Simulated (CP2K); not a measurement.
## NEXAFS of 2-vinylthiophene from linear-response TDDFT

Aim: the absorption lines of gas-phase 2-vinylthiophene (S L₂,₃ edge), atom by atom, and how they depend on functional, basis and the core-level correction.

Method: linear-response TDDFT with core-valence separation, all-electron GAPW, in CP2K 2026.2.

### Step 1. Starting point

Bond lengths: C1–C2 1.339 Å, C2–C3 1.426 Å, C3–C4 1.386 Å, C4–C5 1.426 Å, C5–C6 1.374 Å, C3–S7 1.728 Å, C6–S7 1.706 Å, C1–H8 1.086 Å, C1–H9 1.084 Å, C2–H10 1.088 Å, C4–H11 1.083 Å, C5–H12 1.083 Å, C6–H13 1.081 Å. Angles: C1–C2–C3 122.9°, C1–C2–H10 118.5°, C3–C2–H10 118.6°, C2–C1–H8 120.0°, C2–C1–H9 123.3°, H8–C1–H9 116.7°, C2–C3–C4 131.4°, C2–C3–S7 118.7°, C4–C3–S7 110.0°, C3–C4–C5 113.3°, C3–C4–H11 123.5°, C5–C4–H11 123.2°, C4–C5–C6 111.9°, C4–C5–H12 124.6°.

### Step 2. Geometry

The start structure is a rough guess, built from the bonding pattern.

run.inp reads:

```
&GLOBAL
  PROJECT mol
  RUN_TYPE GEO_OPT
  PRINT_LEVEL LOW
  PREFERRED_DIAG_LIBRARY SCALAPACK
&END GLOBAL
&MOTION
  &GEO_OPT
    OPTIMIZER BFGS
    MAX_ITER 60
    MAX_FORCE 6.0E-4
    MAX_DR 6.0E-3
    RMS_DR 3.0E-3
  &END GEO_OPT
&END MOTION
&FORCE_EVAL
  &DFT
    BASIS_SET_FILE_NAME BASIS_MOLOPT_UZH
    POTENTIAL_FILE_NAME POTENTIAL_UZH
    CHARGE 0
    &MGRID
      CUTOFF 320
      REL_CUTOFF 40
    &END MGRID
    &SCF
      EPS_SCF 1.0E-6
      MAX_SCF 60
    &END SCF
    &XC
      &XC_FUNCTIONAL PBE
      &END XC_FUNCTIONAL
    &END XC
  &END DFT
  &SUBSYS
    &CELL
      ABC 14 14 14
      PERIODIC XYZ
    &END CELL
    &TOPOLOGY
      &CENTER_COORDINATES
      &END CENTER_COORDINATES
    &END TOPOLOGY
    &COORD
      C    -2.488500    0.191300    0.104900
      C    -1.501000   -0.660900    0.407500
      C    -0.126100   -0.366900    0.172300
      C     0.492500    0.749200   -0.369800
      C     1.912800    0.635700   -0.427700
      C     2.351400   -0.566900    0.072100
      S     1.060100   -1.546900    0.605200
      H    -3.520600   -0.081300    0.304400
      H    -2.319100    1.165200   -0.339900
      H    -1.760200   -1.619700    0.852500
      H    -0.046800    1.622000   -0.715800
      H     2.575400    1.398900   -0.816700
      H     3.370300   -0.919800    0.151000
    &END COORD
    &KIND C
      BASIS_SET TZV2P-MOLOPT-PBE-GTH-q4
      POTENTIAL GTH-PBE-q4
    &END KIND
    &KIND S
      BASIS_SET TZV2P-MOLOPT-PBE-GTH-q6
      POTENTIAL GTH-PBE-q6
    &END KIND
    &KIND H
      BASIS_SET TZV2P-MOLOPT-PBE-GTH-q1
      POTENTIAL GTH-PBE-q1
    &END KIND
  &END SUBSYS
&END FORCE_EVAL
```

Run with:

```sh
$ OMP_NUM_THREADS=2 cp2k.psmp -i run.inp -o run.out
```

Numbers of over 12 decimals in the logs are rounded to 6 here.

What it wrote:

```text
 [... set-up and first SCF ...]
    19 DIIS/Diag.  0.31E-06    1.9     0.00000040       -47.8629710520 -3.91E-13
  *** SCF run converged in    19 steps ***
  Electronic density on regular grids:        -35.9999999999        0.0000000001
  Core density on regular grids:               35.9999999969       -0.0000000031
  Total charge density on r-space grids:       -0.0000000030
  Total charge density g-space grids:          -0.0000000030
  Overlap energy of the core charge distribution:               3.92979e-06
[...]
Total charge density on r-space grids:       -0.0000000030
  Total charge density g-space grids:          -0.0000000030
  Overlap energy of the core charge distribution:               3.45239e-06
  Self energy of the core charge distribution:               -112.601054
  Core Hamiltonian energy:                                     33.270319
  Hartree energy:                                              46.247538
  Exchange-correlation energy:                                -14.781420
  Total energy:                                               -47.864613
 ENERGY| Total FORCE_EVAL ( QS ) energy [hartree]            -47.864613
```

Wall time 5.3 min (2 threads of Arm Neoverse V1, shared host); peak memory 1.5 GiB.

The optimisation converged. Bond lengths (Å): C1–C2 1.346, C2–C3 1.454, C3–C4 1.388, C3–S7 1.737, C4–C5 1.416, C5–C6 1.381, C6–S7 1.712, C–H 1.085 to 1.093.

### Step 3. S L₂,₃ edge, PBEh(45%), aug-cc-pVDZ

One atom of each bonding pattern is excited: S7 (bonded to 2 C).

run.inp reads:

```
&GLOBAL
  PROJECT mol
  RUN_TYPE ENERGY
  PRINT_LEVEL LOW
  PREFERRED_DIAG_LIBRARY SCALAPACK
&END GLOBAL
&FORCE_EVAL
  &DFT
    BASIS_SET_FILE_NAME EMSL_BASIS_SETS
    POTENTIAL_FILE_NAME POTENTIAL
    AUTO_BASIS RI_XAS MEDIUM
    CHARGE 0
    &MGRID
      CUTOFF 300
      REL_CUTOFF 50
      NGRIDS 5
    &END MGRID
    &QS
      METHOD GAPW
    &END QS
    &POISSON
      PERIODIC NONE
      PSOLVER WAVELET
    &END POISSON
    &SCF
      SCF_GUESS ATOMIC
      EPS_SCF 1.0E-07
      MAX_SCF 60
    &END SCF
    &RELATIVISTIC
      METHOD ZORA
      ZORA_TYPE MP
      TRANSFORMATION ATOM
    &END RELATIVISTIC
    &XC
      &XC_FUNCTIONAL
        &HYB_GGA_XC_PBEH
          _BETA 0.45
        &END HYB_GGA_XC_PBEH
      &END XC_FUNCTIONAL
      &HF
        FRACTION 0.45
        &MEMORY
          MAX_MEMORY 4800
        &END MEMORY
      &END HF
    &END XC
    &XAS_TDP
      &DONOR_STATES
        DEFINE_EXCITED BY_INDEX
        ATOM_LIST 7
        STATE_TYPES 2p
        N_SEARCH 11
        LOCALIZE
      &END DONOR_STATES
      TAMM_DANCOFF T
      N_EXCITED 16
      EXCITATIONS RCS_SINGLET
      EXCITATIONS RCS_TRIPLET
      SOC
      GRID S 150 200
      &KERNEL
        RI_REGION 3
        &XC_FUNCTIONAL
          &HYB_GGA_XC_PBEH
            _BETA 0.45
          &END HYB_GGA_XC_PBEH
        &END XC_FUNCTIONAL
        &EXACT_EXCHANGE
          FRACTION 0.45
        &END EXACT_EXCHANGE
      &END KERNEL
    &END XAS_TDP
    &LOCALIZE
    &END LOCALIZE
  &END DFT
  &SUBSYS
    &CELL
      ABC 15 15 15
      PERIODIC NONE
    &END CELL
    &TOPOLOGY
      &CENTER_COORDINATES
      &END CENTER_COORDINATES
    &END TOPOLOGY
    &COORD
      C    -2.546739    0.189272    0.106515
      C    -1.518226   -0.629323    0.396174
      C    -0.109007   -0.354087    0.169493
      C     0.524388    0.756095   -0.372827
      C     1.933482    0.626832   -0.425066
      C     2.377838   -0.580333    0.077228
      S     1.070744   -1.550103    0.609725
      H    -3.571244   -0.112683    0.316265
      H    -2.402444    1.172481   -0.341807
      H    -1.741901   -1.600885    0.844947
      H    -0.016489    1.633353   -0.721909
      H     2.601578    1.391097   -0.817154
      H     3.398020   -0.941716    0.158415
    &END COORD
    &KIND C
      BASIS_SET aug-cc-pVDZ
      POTENTIAL ALL
    &END KIND
    &KIND S
      BASIS_SET aug-cc-pVDZ
      POTENTIAL ALL
    &END KIND
    &KIND H
      BASIS_SET aug-cc-pVDZ
      POTENTIAL ALL
    &END KIND
  &END SUBSYS
&END FORCE_EVAL
```

What it wrote:

```text
[banner, memory and clock lines left out]
 [... set-up lines ...]
 [... banner ...]
 TOTAL NUMBERS AND MAXIMUM NUMBERS
  Total number of            - Atomic kinds:                                   3
                             - Atoms:                                         13
                             - Shell sets:                                    86
                             - Shells:                                        95
                             - Primitive Cartesian functions:                168
                             - Cartesian basis functions:                    233
                             - Spherical basis functions:                    219
  Maximum angular momentum of the orbital basis functions:                     2
 SCF PARAMETERS         Density guess:                                    ATOMIC
                        max_scf:                                              60
                        max_scf_history:                                       0
                        max_diis:                                              4
                        eps_scf:                                        1.00E-07
                        eps_scf_history:                                0.00E+00
                        eps_diis:                                       1.00E-01
                        eps_eigval:                                     1.00E-05
                        level_shift [a.u.]:                             0.000000
                        Mixing method:                           DIRECT_P_MIXING
                        No outer SCF
 Extrapolation method: initial_guess
 Number of electrons:                                                         58
 Number of occupied orbitals:                                                 29
 Number of molecular orbitals:                                                29
 Number of orbital functions:                                                219
 Number of independent orbital functions:                                    219
 SCF WAVEFUNCTION OPTIMIZATION
  Step     Update method      Time    Convergence         Total energy    Change
     1 P_Mix/Diag. 0.40E+00   28.3     2.51837937      -633.8625675991 -6.34E+02
     2 P_Mix/Diag. 0.40E+00    5.6     1.25362988      -632.7551696956  1.11E+00
     3 P_Mix/Diag. 0.40E+00    5.7     0.75751997      -632.2493372610  5.06E-01
     4 P_Mix/Diag. 0.40E+00    5.5     0.47150707      -632.0054602552  2.44E-01
     5 P_Mix/Diag. 0.40E+00    5.4     0.28984200      -631.8812665753  1.24E-01
     6 P_Mix/Diag. 0.40E+00    5.5     0.17640667      -631.8149636050  6.63E-02
     7 P_Mix/Diag. 0.40E+00    5.6     0.10639483      -631.7782412728  3.67E-02
     8 P_Mix/Diag. 0.40E+00    6.2     0.06357728      -631.7573540417  2.09E-02
     9 DIIS/Diag.  0.11E-02    6.3     0.05576418      -631.7452542082  1.21E-02
    10 DIIS/Diag.  0.11E-03    5.7     0.00025620      -631.7277771417  1.75E-02
    11 DIIS/Diag.  0.70E-04    6.3     0.00053911      -631.7277771775 -3.59E-08
    12 DIIS/Diag.  0.58E-04    6.2     0.00037122      -631.7277772062 -2.86E-08
    13 DIIS/Diag.  0.77E-05    5.9     0.00002100      -631.7277772239 -1.78E-08
    14 DIIS/Diag.  0.18E-05    6.2     0.00000686      -631.7277772241 -1.59E-10
    15 DIIS/Diag.  0.16E-05    6.1     0.00000315      -631.7277772241 -1.74E-11
    16 DIIS/Diag.  0.68E-06    5.8     0.00000110      -631.7277772241 -2.50E-12
    17 DIIS/Diag.  0.11E-06    6.1     0.00000028      -631.7277772241 -7.96E-13
    18 DIIS/Diag.  0.88E-07    6.1     0.00000016      -631.7277772241 -1.14E-13
    19 DIIS/Diag.  0.20E-07    5.7     0.00000002      -631.7277772241  5.68E-13
  *** SCF run converged in    19 steps ***
  Electronic density on regular grids:        -39.8810011622       18.1189988378
  Core density on regular grids:               58.0000000000       -0.0000000000
  Hard and soft densities (Lebedev):         -292.7611524004     -274.6421544813
  Total Rho_soft + Rho1_hard - Rho1_soft      -57.9999990814
  Total charge density (r-space):               0.0000009186
  Total Rho_soft + Rho0_soft (g-space):         0.0000010243
  Overlap energy of the core charge distribution:               1.33781e-05
  Self energy of the core charge distribution:               -355.082816
  Core Hamiltonian energy:                                   -271.264081
  Hartree energy:                                             120.537785
  Exchange-correlation energy:                                -10.696319
  Hartree-Fock Exchange energy:                               -26.194164
  GAPW| Exc from hard and soft atomic rho1:                   -23.187058
  GAPW| local Eh = 1 center integrals:                        -65.841138
  Total energy:                                              -631.727777
  !===========================================================================!
  !                              XAS TDP                                      !
  !    Starting TDDFPT driven X-rays absorption spectroscopy calculations     !
  !===========================================================================!
  # Create and initialize the XAS_TDP environment
 LOCALIZE| The spread relative to a set of orbitals is computed
 LOCALIZE| Orbitals to be localized: Those with index between          1 and       11
 LOCALIZE| Spread defined by the Berry phase operator
 LOCALIZE| Optimal unitary transformation generated by Jacobi algorithm
  XAS_TDP| Reference calculation: Restricted Closed-Shell Kohn-Sham
  XAS_TDP| Tamm-Dancoff Approximation (TDA): On
  XAS_TDP| Transition Dipole Representation: VELOCITY
  XAS_TDP| EPS_PGF_XAS: 1.0E-05 (= EPS_PGF_ORB)
  XAS_TDP| EPS_FILTER: 1.0E-10
  XAS_TDP| Radial Grid(s) Info: Kind,  na,  nr
                                   S, 150, 200
  XAS_TDP| RI Region's Radius:  3.00 Ang
  XAS_TDP| XC Kernel Functional(s) used for the kernel:
 [... set-up lines ...]
  XAS_TDP| Exact Exchange Kernel: Yes
  EXACT_EXCHANGE| Scale: 0.450
  EXACT_EXCHANGE| Potential : Coulomb
  EXACT_EXCHANGE| EPS_SCREENING: 1.0E-08
  XAS_TDP| Overlap matrix occupation:  1.00
  # Localizing core orbitals for better identification
    Spread Functional     sum_in -w_i ln(|z_in|^2)    sum_in w_i(1-|z_in|^2)
                          sum_in w_i(1-|z_in|^2)/n
    Initial Spread (Berry) :                 1.8437841835        1.8399673590
                                             0.1672697599
    Localization by iterative Jacobi rotation
    Localization  for spin   1 converged in   2196 iterations
    Spread Functional     sum_in -w_i ln(|z_in|^2)    sum_in w_i(1-|z_in|^2)
                          sum_in w_i(1-|z_in|^2)/n
    Total Spread (Berry) :                   1.3991351923        1.3973552246
                                             0.1270322931
  # Diagonalize localized MOs wrt the KS matrix in the subspace of each excited
    atom for better donor state identification.
  # Assign the relevant subset of the   11  lowest energy MOs to excited atoms
                    Associated    Associated        Distance to   MO spread (Ang^2)
  Spin  MO index    atom index     atom kind    MO center (Ang)   -w_i ln(|z_ij|^2)
     1         1             7             S          5.168E-06           3.568E-03
     1         8             7             S          1.908E-03           7.647E-02
     1         9             7             S          9.835E-05           6.827E-02
     1        10             7             S          1.820E-03           6.820E-02
     1        11             7             S          3.856E-05           6.808E-02
  # Integrating the xc kernel on the atomic grids ...
      Excited atom, natoms in RI_REGION:
                 7                    8
  # Computing the RI 3-center Coulomb integrals ...
  # Computing the RI 3-center Exchange integrals for batch    1(/   1) of 1 atoms of kind: S
  # Start of calculations for donor state of type 2p for atom   7 of kind S
    The following localized MO(s) have been associated with the donor state(s)
    based on the overlap with the components of a minimal STO basis:
                                             Spin   MO index     overlap(sum)
                                                1          9          1.38299
                                                1         10          1.38194
                                                1         11          1.12124
    The next best overlap for spin 1 is 0.02025 for MO with index    8
    Mulliken population analysis retricted to the associated MO(s) yields:
                                                  Spin  MO index     charge
                                                     1         9      1.004
                                                     1        10      1.003
                                                     1        11      1.000
    Calculations done:
    First singlet XAS excitation energy (eV):                164.431662
    First triplet XAS excitation energy (eV):                164.209884
    First SOC XAS excitation energy (eV):                    163.884099
  !===========================================================================!
  !     End of TDDFPT driven X-rays absorption spectroscopy calculations      !
  !===========================================================================!
 ENERGY| Total FORCE_EVAL ( QS ) energy [hartree]           -631.727777
```

Run time: 2.4 min. Hardware: 2 threads; peak memory 2.9 GiB.

219 basis functions. The leading line of an atom is its first one with 35 % of the strongest within 2.5 eV of its lowest line over the strength cut. The first lines with a strength over 0.0003, states within 0.01 eV together:

```csv
atom,energy (eV),states,"strength, one atom"
S7 (bonded to 2 C),164.47,1,0.0021
,164.75,1,0.0018
,165.54,2,0.0016
,165.86,1,0.0036
,166.50,1,0.0008
,166.59,1,0.0041
,166.61,2,0.0036
```

Broadened with Gaussians of full width 0.5 eV, alike atoms added (oscillator strength per eV; rows of zeros left out):

```csv
E (eV),sum
164.00,0.001
164.25,0.003
164.50,0.006
164.75,0.005
165.00,0.002
165.25,0.002
165.50,0.005
165.75,0.008
166.00,0.006
166.25,0.007
166.50,0.019
166.75,0.022
167.00,0.009
167.25,0.003
167.50,0.010
167.75,0.019
168.00,0.014
168.25,0.007
168.50,0.008
168.75,0.007
169.00,0.004
169.25,0.003
169.50,0.003
169.75,0.004
170.00,0.002
170.25,0.001
```

(Continued in part 2 of 2.)

[Banner, clock and machine lines of the logs are left out without a mark of their own.]

[Logs are printed without paths, hosts, clocks, repeated set-up lines and the standing remarks that a program may print on its own settings, such as how far it seeks lower states.]

[Hosts, paths, dates, database ids (printed as entryN), source tags and the programs' standing remarks are cut or masked in the printed files.]
